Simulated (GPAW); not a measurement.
# Settings that the conductance of a Pt chain with a Cl atom on top of one atom needs

Wanted: a convergence study of zero-bias transport through a Pt chain with a Cl atom on top of one atom, with run times.

Calculated with GPAW 26.7.0; GPAW LCAO, PAW setups; Landauer transmission from Green's functions with principal layers (ASE), zero bias.

**1. The starting structure**

The cell holds 16 atoms: 15 Pt and 1 Cl. Its edges and angles: a = 9.000 Å, b = 9.000 Å, c = 36.000 Å, α = 90.0°, β = 90.0°, γ = 90.0°. Regions: left lead, 7 atoms (7 Pt); channel, 2 atoms (1 Pt and 1 Cl); right lead, 7 atoms (7 Pt). Vacuum lies along a and b. The structure is stacked along c, and the current runs across the ab planes.

As a file:

```cif
data_structure
_symmetry_space_group_name_H-M 'P 1'
_symmetry_Int_Tables_number 1
_cell_length_a 9.0000
_cell_length_b 9.0000
_cell_length_c 36.0000
_cell_angle_alpha 90.000
_cell_angle_beta 90.000
_cell_angle_gamma 90.000
_cell_volume 2916.00
loop_
_atom_site_label
_atom_site_type_symbol
_atom_site_fract_x
_atom_site_fract_y
_atom_site_fract_z
_atom_site_occupancy
Pt1 Pt 0.50000 0.50000 0.03333 1
Pt2 Pt 0.50000 0.50000 0.10000 1
Pt3 Pt 0.50000 0.50000 0.16667 1
Pt4 Pt 0.50000 0.50000 0.23333 1
Pt5 Pt 0.50000 0.50000 0.30000 1
Pt6 Pt 0.50000 0.50000 0.36667 1
Pt7 Pt 0.50000 0.50000 0.43333 1
Pt8 Pt 0.50000 0.50000 0.50000 1
Cl9 Cl 0.72120 0.50000 0.50000 1
Pt10 Pt 0.50000 0.50000 0.56667 1
Pt11 Pt 0.50000 0.50000 0.63333 1
Pt12 Pt 0.50000 0.50000 0.70000 1
Pt13 Pt 0.50000 0.50000 0.76667 1
Pt14 Pt 0.50000 0.50000 0.83333 1
Pt15 Pt 0.50000 0.50000 0.90000 1
Pt16 Pt 0.50000 0.50000 0.96667 1
```

**2. The reference run**

All settings start at ordinary values; they are then varied in turn, with meshes following the cell where its length changes.

The input, run.py:

```python
import json
import numpy as np
from ase import Atoms
from ase.transport.calculators import TransportCalculator
from gpaw import GPAW, FermiDirac
from gpaw.lcao.tools import get_lcao_hamiltonian
from scipy.linalg import eigh

# The junction with lead layers at both ends, along the third cell vector
device = Atoms(
    ['Pt', 'Pt', 'Pt', 'Pt', 'Pt', 'Pt', 'Pt', 'Pt', 'Cl', 'Pt', 'Pt', 'Pt', 'Pt', 'Pt', 'Pt', 'Pt'],
    positions=[
        [4.50000, 4.50000, 1.20000],
        [4.50000, 4.50000, 3.60000],
        [4.50000, 4.50000, 6.00000],
        [4.50000, 4.50000, 8.40000],
        [4.50000, 4.50000, 10.80000],
        [4.50000, 4.50000, 13.20000],
        [4.50000, 4.50000, 15.60000],
        [4.50000, 4.50000, 18.00000],
        [6.49080, 4.50000, 18.00000],
        [4.50000, 4.50000, 20.40000],
        [4.50000, 4.50000, 22.80000],
        [4.50000, 4.50000, 25.20000],
        [4.50000, 4.50000, 27.60000],
        [4.50000, 4.50000, 30.00000],
        [4.50000, 4.50000, 32.40000],
        [4.50000, 4.50000, 34.80000]],
    cell=[[9.0, 0.0, 0.0], [0.0, 9.0, 0.0], [0.0, 0.0, 36.0]],
    pbc=True)

# One principal layer of the lead: the first 5 atoms of the device
lead = Atoms(
    ['Pt', 'Pt', 'Pt', 'Pt', 'Pt'],
    positions=[
        [4.50000, 4.50000, 1.20000],
        [4.50000, 4.50000, 3.60000],
        [4.50000, 4.50000, 6.00000],
        [4.50000, 4.50000, 8.40000],
        [4.50000, 4.50000, 10.80000]],
    cell=[[9.0, 0.0, 0.0], [0.0, 9.0, 0.0], [0.0, 0.0, 12.0]],
    pbc=True)

settings = dict(mode='lcao', basis='dzp', xc='PBE', h=0.2,
                occupations=FermiDirac(0.1), maxiter=250,
                mixer=dict(beta=0.1, nmaxold=8, weight=100.0),
                convergence=dict(density=0.0001))
energies = np.arange(-3, 3 + 1e-9, 0.075)
eta = 0.0001
n1, n2 = 1, 1
# k and -k transmit alike, so half of the mesh across the current serves
mesh = [(i, j) for i in range(n1) for j in range(n2) if (i, j) <= (-i % n1, -j % n2)]
weights = np.array([1 if (i, j) == (-i % n1, -j % n2) else 2 for i, j in mesh]) / (n1 * n2)

# [... helper functions left out ...]
fermi_lead = ground_state(lead, (1, 1, 10), 'lead.txt')
fermi_device = ground_state(device, (1, 1, 2), 'device.txt')
# [... loop over the mesh left out, but for ...]
        # Shift the lead onto the potential of the device's first layer
        shift = ((H[:, 0, 0] - H0[:, 0, 0]) / S0[0, 0]).real.mean()
# [...]
kT = 8.617333e-5 * 200
bias = [0.1, 0.2, 0.5, 1.0, 1.5, 2.0]
# [... integrals and printing left out ...]
```

Command:

```console
$ OMP_NUM_THREADS=1 OPENBLAS_NUM_THREADS=1 python run.py
```

Output:

```text
basis functions: device 418, principal layer 135
Fermi level: lead -4.5367 eV, device -4.4207 eV; lead shifted by 0.0055 eV
largest coupling past the next layer 8.09e-06 eV, largest misfit of the first layer 0.109 eV
  E-E_F (eV)   T (one spin)  [channel counts left out]
    -3.000    1.8706e+00
    -2.925    1.8796e+00
    -2.850    1.8858e+00
    -2.775    1.8892e+00
    -2.700    1.8901e+00
    -2.625    1.8886e+00
    -2.550    1.8853e+00
    -2.475    1.8823e+00
    -2.400    1.8848e+00
    -2.325    1.9024e+00
    -2.250    1.9487e+00
    -2.175    2.0380e+00
    -2.100    2.1749e+00
    -2.025    2.3455e+00
    -1.950    2.5192e+00
    -1.875    2.6661e+00
[...]
2.475    9.9827e-01
     2.550    9.9757e-01
     2.625    9.9684e-01
     2.700    9.9608e-01
     2.775    9.9535e-01
     2.850    9.9463e-01
     2.925    9.9396e-01
     3.000    9.9333e-01
conductance at 200 K: 2.8665 G0 a cell; thermopower 0.3696 uV/K
current from the zero-bias T(E) at 0.1 V: 22.202 uA
current from the zero-bias T(E) at 0.2 V: 44.363 uA
current from the zero-bias T(E) at 0.5 V: 110.4 uA
current from the zero-bias T(E) at 1.0 V: 227.02 uA
current from the zero-bias T(E) at 1.5 V: 331.36 uA
current from the zero-bias T(E) at 2.0 V: 411.98 uA
```

Elapsed: 2.5 min, on 1 thread of Arm Neoverse V2, shared host; peak memory 1.4 GiB.

Numbers from this step:

```yaml
conductance: 2.866 G₀
largest_coupling_past_the_next_principal_layer: 8.09e-6 eV
largest_misfit_of_the_first_principal_layer: 0.1087 eV
shift_that_aligns_the_lead: 0.005477 eV
basis_functions_of_the_junction: 418
basis_functions_of_a_principal_layer: 135
transmission_at_the_fermi_level_one_spin: 2.868
```

One spin. Transmission, zone mean against energy, zero at the Fermi level:

energy (eV), transmission, zone mean and a bar:
```
    -3.00       1.87 ##############
    -2.85       1.89 ##############
    -2.70       1.89 ##############
    -2.55       1.89 ##############
    -2.33       1.90 ##############
    -2.17       2.04 ###############
    -2.02       2.35 ##################
    -1.88       2.67 #####################
    -1.73       2.87 #######################
    -1.57       2.90 #######################
    -1.35       2.97 #######################
    -1.20       3.14 #########################
    -1.05       3.23 ##########################
    -0.90       3.53 ############################
    -0.75       3.58 #############################
    -0.60       3.51 ############################
    -0.38       3.73 ##############################
    -0.23       2.87 #######################
    -0.07       2.88 #######################
     0.00       2.87 #######################
     0.07       2.85 ######################
     0.23       2.75 ######################
     0.38       2.48 ###################
     0.60       2.16 #################
     0.75       0.68 ####
     0.90       0.66 ####
     1.05       0.62 ###
     1.20       0.52 ##
     1.35       0.29 
     1.57       0.24 
     1.73       0.82 #####
     1.88       0.96 ######
     2.02       0.99 ######
     2.17       1.00 #######
     2.33       1.00 #######
     2.55       1.00 #######
     2.70       1.00 #######
     2.85       0.99 #######
     3.00       0.99 ######
```

Not self-consistent under bias; the bias window is split evenly. Table of current through one cell, from the zero-bias transmission by bias:

```csv
bias (V),"current through one cell, from the zero-bias transmission (μA)"
0.100,22.2
0.200,44.4
0.500,110
1.000,227
1.500,331
2.000,412
```

Couplings past the next layer reach 8.1e-6 eV, small enough to drop; the matrix elements of the cell's first layer differ from the bulk lead's by up to 0.11 eV. That layer keeps its own values in the calculation, and only beyond it is the lead taken as perfect. The Fermi levels of lead and junction count from different zeros of potential, one for each periodic cell; with both set to zero, the small remaining shift is what aligns them. Without spin-orbit coupling, which is large for these atoms, channel counts and T are those of the scalar-relativistic bands. By hand: G = 2.866 × 77.48 μS = 222 μS, a resistance of 4.50 kΩ; at 0.1 V a linear junction would pass 22.2 μA, and the integral over the bias window gives 22.2 μA.

**3. Periods in a principal layer**

A principal layer must be long enough that orbitals couple only to the neighbouring layers.

run.py: that of step 2 with these lines changed.

```diff
@@ -31,5 +31,5 @@
 
-# One principal layer of the lead: the first 5 atoms of the device
+# One principal layer of the lead: the first 3 atoms of the device
 lead = Atoms(
-    ['Pt', 'Pt', 'Pt', 'Pt', 'Pt'],
+    ['Pt', 'Pt', 'Pt'],
     positions=[
@@ -37,6 +37,4 @@
         [4.50000, 4.50000, 3.60000],
-        [4.50000, 4.50000, 6.00000],
-        [4.50000, 4.50000, 8.40000],
-        [4.50000, 4.50000, 10.80000]],
-    cell=[[9.0, 0.0, 0.0], [0.0, 9.0, 0.0], [0.0, 0.0, 12.0]],
+        [4.50000, 4.50000, 6.00000]],
+    cell=[[9.0, 0.0, 0.0], [0.0, 9.0, 0.0], [0.0, 0.0, 7.2]],
     pbc=True)
@@ -55,3 +53,3 @@
 # [... helper functions left out ...]
-fermi_lead = ground_state(lead, (1, 1, 10), 'lead.txt')
+fermi_lead = ground_state(lead, (1, 1, 16), 'lead.txt')
 fermi_device = ground_state(device, (1, 1, 2), 'device.txt')
```

Output:

```text
basis functions: device 418, principal layer 81
Fermi level: lead -4.5377 eV, device -4.4207 eV; lead shifted by 0.0047 eV
largest coupling past the next layer 5.09e-02 eV, largest misfit of the first layer 0.027 eV
  E-E_F (eV)   T (one spin)  [channel counts left out]
    -3.000    2.4278e+00
    -2.925    2.4329e+00
    -2.850    2.4351e+00
    -2.775    2.4346e+00
    -2.700    2.4315e+00
    -2.625    2.4259e+00
    -2.550    2.4183e+00
    -2.475    2.4110e+00
    -2.400    2.4090e+00
    -2.325    2.4218e+00
    -2.250    2.4631e+00
    -2.175    2.5469e+00
    -2.100    2.6779e+00
    -2.025    2.8414e+00
    -1.950    3.0057e+00
    -1.875    3.1372e+00
[...]
2.475    1.2818e+00
     2.550    1.2767e+00
     2.625    1.2716e+00
     2.700    1.2665e+00
     2.775    1.2614e+00
     2.850    1.2564e+00
     2.925    1.2514e+00
     3.000    1.2465e+00
conductance at 200 K: 3.2591 G0 a cell; thermopower 2.033 uV/K
current from the zero-bias T(E) at 0.1 V: 25.147 uA
current from the zero-bias T(E) at 0.2 V: 49.397 uA
current from the zero-bias T(E) at 0.5 V: 118.46 uA
current from the zero-bias T(E) at 1.0 V: 251.03 uA
current from the zero-bias T(E) at 1.5 V: 371.58 uA
current from the zero-bias T(E) at 2.0 V: 468.19 uA
```

It took 2 min on 1 thread; peak memory 1.4 GiB.

This step gave:

* conductance: 3.259 G₀
* thermopower: 2.033 μV/K
* largest coupling past the next principal layer: 0.05091 eV
* largest misfit of the first principal layer: 0.02736 eV
* shift that aligns the lead: 0.004653 eV
* basis functions of a principal layer: 81
* transmission at the Fermi level (one spin): 3.278

One spin. Table of transmission, zone mean by energy, zero at the Fermi level:

```csv
energy (eV),"transmission, zone mean"
-3.00,2.43
-2.85,2.44
-2.70,2.43
-2.55,2.42
-2.33,2.42
-2.17,2.55
-2.02,2.84
-1.88,3.14
-1.73,3.70
-1.57,3.69
-1.35,3.43
-1.20,3.64
-1.05,3.70
-0.90,3.99
-0.75,4.04
-0.60,3.96
-0.38,4.18
-0.23,3.31
-0.07,3.30
0.00,3.28
0.07,3.16
0.23,3.12
0.38,2.87
0.60,2.54
0.75,1.04
0.90,1.02
1.05,0.970
1.20,0.867
1.35,0.638
1.57,0.573
1.73,1.14
1.88,1.28
2.02,1.30
2.17,1.30
2.33,1.29
2.55,1.28
2.70,1.27
2.85,1.26
3.00,1.25
```

Not self-consistent under bias; the bias window is split evenly. Table of current through one cell, from the zero-bias transmission by bias:

```csv
bias (V),"current through one cell, from the zero-bias transmission (μA)"
0.100,25.1
0.200,49.4
0.500,118
1.000,251
1.500,372
2.000,468
```

The conductance, 3.26 G₀, lies 14 % above that of the base run. Couplings past the next layer reach 0.051 eV, too large to drop without error; the matrix elements of the cell's first layer differ from the bulk lead's by up to 0.027 eV. That layer keeps its own values in the calculation, and only beyond it is the lead taken as perfect.

**4. Varying the periods in a principal layer**

run.py: that of step 3 with these lines changed.

```diff
@@ -31,5 +31,5 @@
 
-# One principal layer of the lead: the first 3 atoms of the device
+# One principal layer of the lead: the first 4 atoms of the device
 lead = Atoms(
-    ['Pt', 'Pt', 'Pt'],
+    ['Pt', 'Pt', 'Pt', 'Pt'],
     positions=[
@@ -37,4 +37,5 @@
         [4.50000, 4.50000, 3.60000],
-        [4.50000, 4.50000, 6.00000]],
-    cell=[[9.0, 0.0, 0.0], [0.0, 9.0, 0.0], [0.0, 0.0, 7.2]],
+        [4.50000, 4.50000, 6.00000],
+        [4.50000, 4.50000, 8.40000]],
+    cell=[[9.0, 0.0, 0.0], [0.0, 9.0, 0.0], [0.0, 0.0, 9.6]],
     pbc=True)
@@ -53,3 +54,3 @@
 # [... helper functions left out ...]
-fermi_lead = ground_state(lead, (1, 1, 16), 'lead.txt')
+fermi_lead = ground_state(lead, (1, 1, 12), 'lead.txt')
 fermi_device = ground_state(device, (1, 1, 2), 'device.txt')
```

Output:

```text
basis functions: device 418, principal layer 108
Fermi level: lead -4.5377 eV, device -4.4207 eV; lead shifted by 0.0047 eV
largest coupling past the next layer 7.35e-04 eV, largest misfit of the first layer 0.035 eV
  E-E_F (eV)   T (one spin)  [channel counts left out]
    -3.000    1.8704e+00
    -2.925    1.8794e+00
    -2.850    1.8856e+00
    -2.775    1.8892e+00
    -2.700    1.8902e+00
    -2.625    1.8887e+00
    -2.550    1.8854e+00
    -2.475    1.8824e+00
    -2.400    1.8849e+00
    -2.325    1.9024e+00
    -2.250    1.9487e+00
    -2.175    2.0379e+00
    -2.100    2.1749e+00
    -2.025    2.3456e+00
    -1.950    2.5193e+00
    -1.875    2.6662e+00
[...]
2.475    9.9827e-01
     2.550    9.9757e-01
     2.625    9.9683e-01
     2.700    9.9608e-01
     2.775    9.9535e-01
     2.850    9.9464e-01
     2.925    9.9396e-01
     3.000    9.9334e-01
conductance at 200 K: 2.8667 G0 a cell; thermopower 0.3662 uV/K
current from the zero-bias T(E) at 0.1 V: 22.204 uA
current from the zero-bias T(E) at 0.2 V: 44.365 uA
current from the zero-bias T(E) at 0.5 V: 110.4 uA
current from the zero-bias T(E) at 1.0 V: 227.01 uA
current from the zero-bias T(E) at 1.5 V: 331.38 uA
current from the zero-bias T(E) at 2.0 V: 412 uA
```

Elapsed: 2.2 min, on 1 thread; peak memory 1.4 GiB.

Numbers from this step:

```
conductance                                    : 2.867 G₀
largest coupling past the next principal layer : 7.35e-4 eV
largest misfit of the first principal layer    : 0.03501 eV
basis functions of a principal layer           : 108
transmission at the Fermi level (one spin)     : 2.869
```

One spin. The transmission, zone mean by energy, zero at the Fermi level:

```csv
energy (eV),"transmission, zone mean"
-3.00,1.87
-2.85,1.89
-2.70,1.89
-2.55,1.89
-2.33,1.90
-2.17,2.04
-2.02,2.35
-1.88,2.67
-1.73,2.87
-1.57,2.90
-1.35,2.97
-1.20,3.14
-1.05,3.23
-0.90,3.53
-0.75,3.58
-0.60,3.51
-0.38,3.73
-0.23,2.87
-0.07,2.88
0.00,2.87
0.07,2.85
0.23,2.75
0.38,2.48
0.60,2.16
0.75,0.676
0.90,0.657
1.05,0.616
1.20,0.518
1.35,0.286
1.57,0.239
1.73,0.816
1.88,0.961
2.02,0.992
2.17,0.999
2.33,0.999
2.55,0.998
2.70,0.996
2.85,0.995
3.00,0.993
```

Not self-consistent under bias; the bias window is split evenly. The current through one cell, from the zero-bias transmission by bias:

```csv
bias (V),"current through one cell, from the zero-bias transmission (μA)"
0.100,22.2
0.200,44.4
0.500,110
1.000,227
1.500,331
2.000,412
```

The conductance equals that of the base run to 0.2 %. Couplings past the next layer reach 7.3e-4 eV, small enough to drop; the matrix elements of the cell's first layer differ from the bulk lead's by up to 0.035 eV. That layer keeps its own values in the calculation, and only beyond it is the lead taken as perfect.

**5. Varying the periods in a principal layer**

run.py: that of step 4 with these lines changed.

```diff
@@ -31,5 +31,5 @@
 
-# One principal layer of the lead: the first 4 atoms of the device
+# One principal layer of the lead: the first 6 atoms of the device
 lead = Atoms(
-    ['Pt', 'Pt', 'Pt', 'Pt'],
+    ['Pt', 'Pt', 'Pt', 'Pt', 'Pt', 'Pt'],
     positions=[
@@ -38,4 +38,6 @@
         [4.50000, 4.50000, 6.00000],
-        [4.50000, 4.50000, 8.40000]],
-    cell=[[9.0, 0.0, 0.0], [0.0, 9.0, 0.0], [0.0, 0.0, 9.6]],
+        [4.50000, 4.50000, 8.40000],
+        [4.50000, 4.50000, 10.80000],
+        [4.50000, 4.50000, 13.20000]],
+    cell=[[9.0, 0.0, 0.0], [0.0, 9.0, 0.0], [0.0, 0.0, 14.4]],
     pbc=True)
@@ -54,3 +56,3 @@
 # [... helper functions left out ...]
-fermi_lead = ground_state(lead, (1, 1, 12), 'lead.txt')
+fermi_lead = ground_state(lead, (1, 1, 8), 'lead.txt')
 fermi_device = ground_state(device, (1, 1, 2), 'device.txt')
```

Output:

```text
basis functions: device 418, principal layer 162
Fermi level: lead -4.5377 eV, device -4.4207 eV; lead shifted by 0.0047 eV
largest coupling past the next layer 1.28e-14 eV, largest misfit of the first layer 0.107 eV
  E-E_F (eV)   T (one spin)  [channel counts left out]
    -3.000    1.8704e+00
    -2.925    1.8794e+00
    -2.850    1.8856e+00
[...]
2.925    9.9396e-01
     3.000    9.9333e-01
conductance at 200 K: 2.8667 G0 a cell; thermopower 0.3665 uV/K
current from the zero-bias T(E) at 0.1 V: 22.204 uA
current from the zero-bias T(E) at 0.2 V: 44.365 uA
current from the zero-bias T(E) at 0.5 V: 110.4 uA
current from the zero-bias T(E) at 1.0 V: 227.01 uA
current from the zero-bias T(E) at 1.5 V: 331.39 uA
current from the zero-bias T(E) at 2.0 V: 412 uA
```

The job ended after 2.8 min (1 thread; peak memory 1.4 GiB).

One spin. Transmission, zone mean against energy, zero at the Fermi level:

energy (eV), transmission, zone mean and a bar:
```
    -3.00       1.87 ##############
    -2.85       1.89 ##############
    -2.70       1.89 ##############
    -2.55       1.89 ##############
    -2.33       1.90 ##############
    -2.17       2.04 ###############
    -2.02       2.35 ##################
    -1.88       2.67 #####################
    -1.73       2.87 #######################
    -1.57       2.90 #######################
    -1.35       2.97 #######################
    -1.20       3.14 #########################
    -1.05       3.23 ##########################
    -0.90       3.53 ############################
    -0.75       3.58 #############################
    -0.60       3.51 ############################
    -0.38       3.73 ##############################
    -0.23       2.87 #######################
    -0.07       2.88 #######################
     0.00       2.87 #######################
     0.07       2.85 ######################
     0.23       2.75 ######################
     0.38       2.48 ###################
     0.60       2.16 #################
     0.75       0.68 ####
     0.90       0.66 ####
     1.05       0.62 ###
     1.20       0.52 ##
     1.35       0.29 
     1.57       0.24 
     1.73       0.82 #####
     1.88       0.96 ######
     2.02       0.99 ######
     2.17       1.00 #######
     2.33       1.00 #######
     2.55       1.00 #######
     2.70       1.00 #######
     2.85       0.99 ######
     3.00       0.99 ######
```

The conductance equals that of the base run to 0.2 %. Couplings past the next layer reach 1.3e-14 eV, small enough to drop; the matrix elements of the cell's first layer differ from the bulk lead's by up to 0.11 eV. That layer keeps its own values in the calculation, and only beyond it is the lead taken as perfect.

**6. Convergence in the periods in a principal layer**

The runs and the base run on one axis.

This step: convergence of the conductance (GPAW 26.7.0).

Conductance against periods in a principal layer:

```csv
periods in a principal layer,conductance (G₀)
3.00,3.26
4.00,2.87
5.00,2.87
6.00,2.87
```

[end of part 1 of 3]

[Logs are printed without paths, hosts, clocks, repeated set-up lines and the standing remarks that a program may print on its own settings, such as how far it seeks lower states.]

[Hosts, paths, dates, database ids (printed as entryN), source tags and the programs' standing remarks are cut or masked in the printed files.]
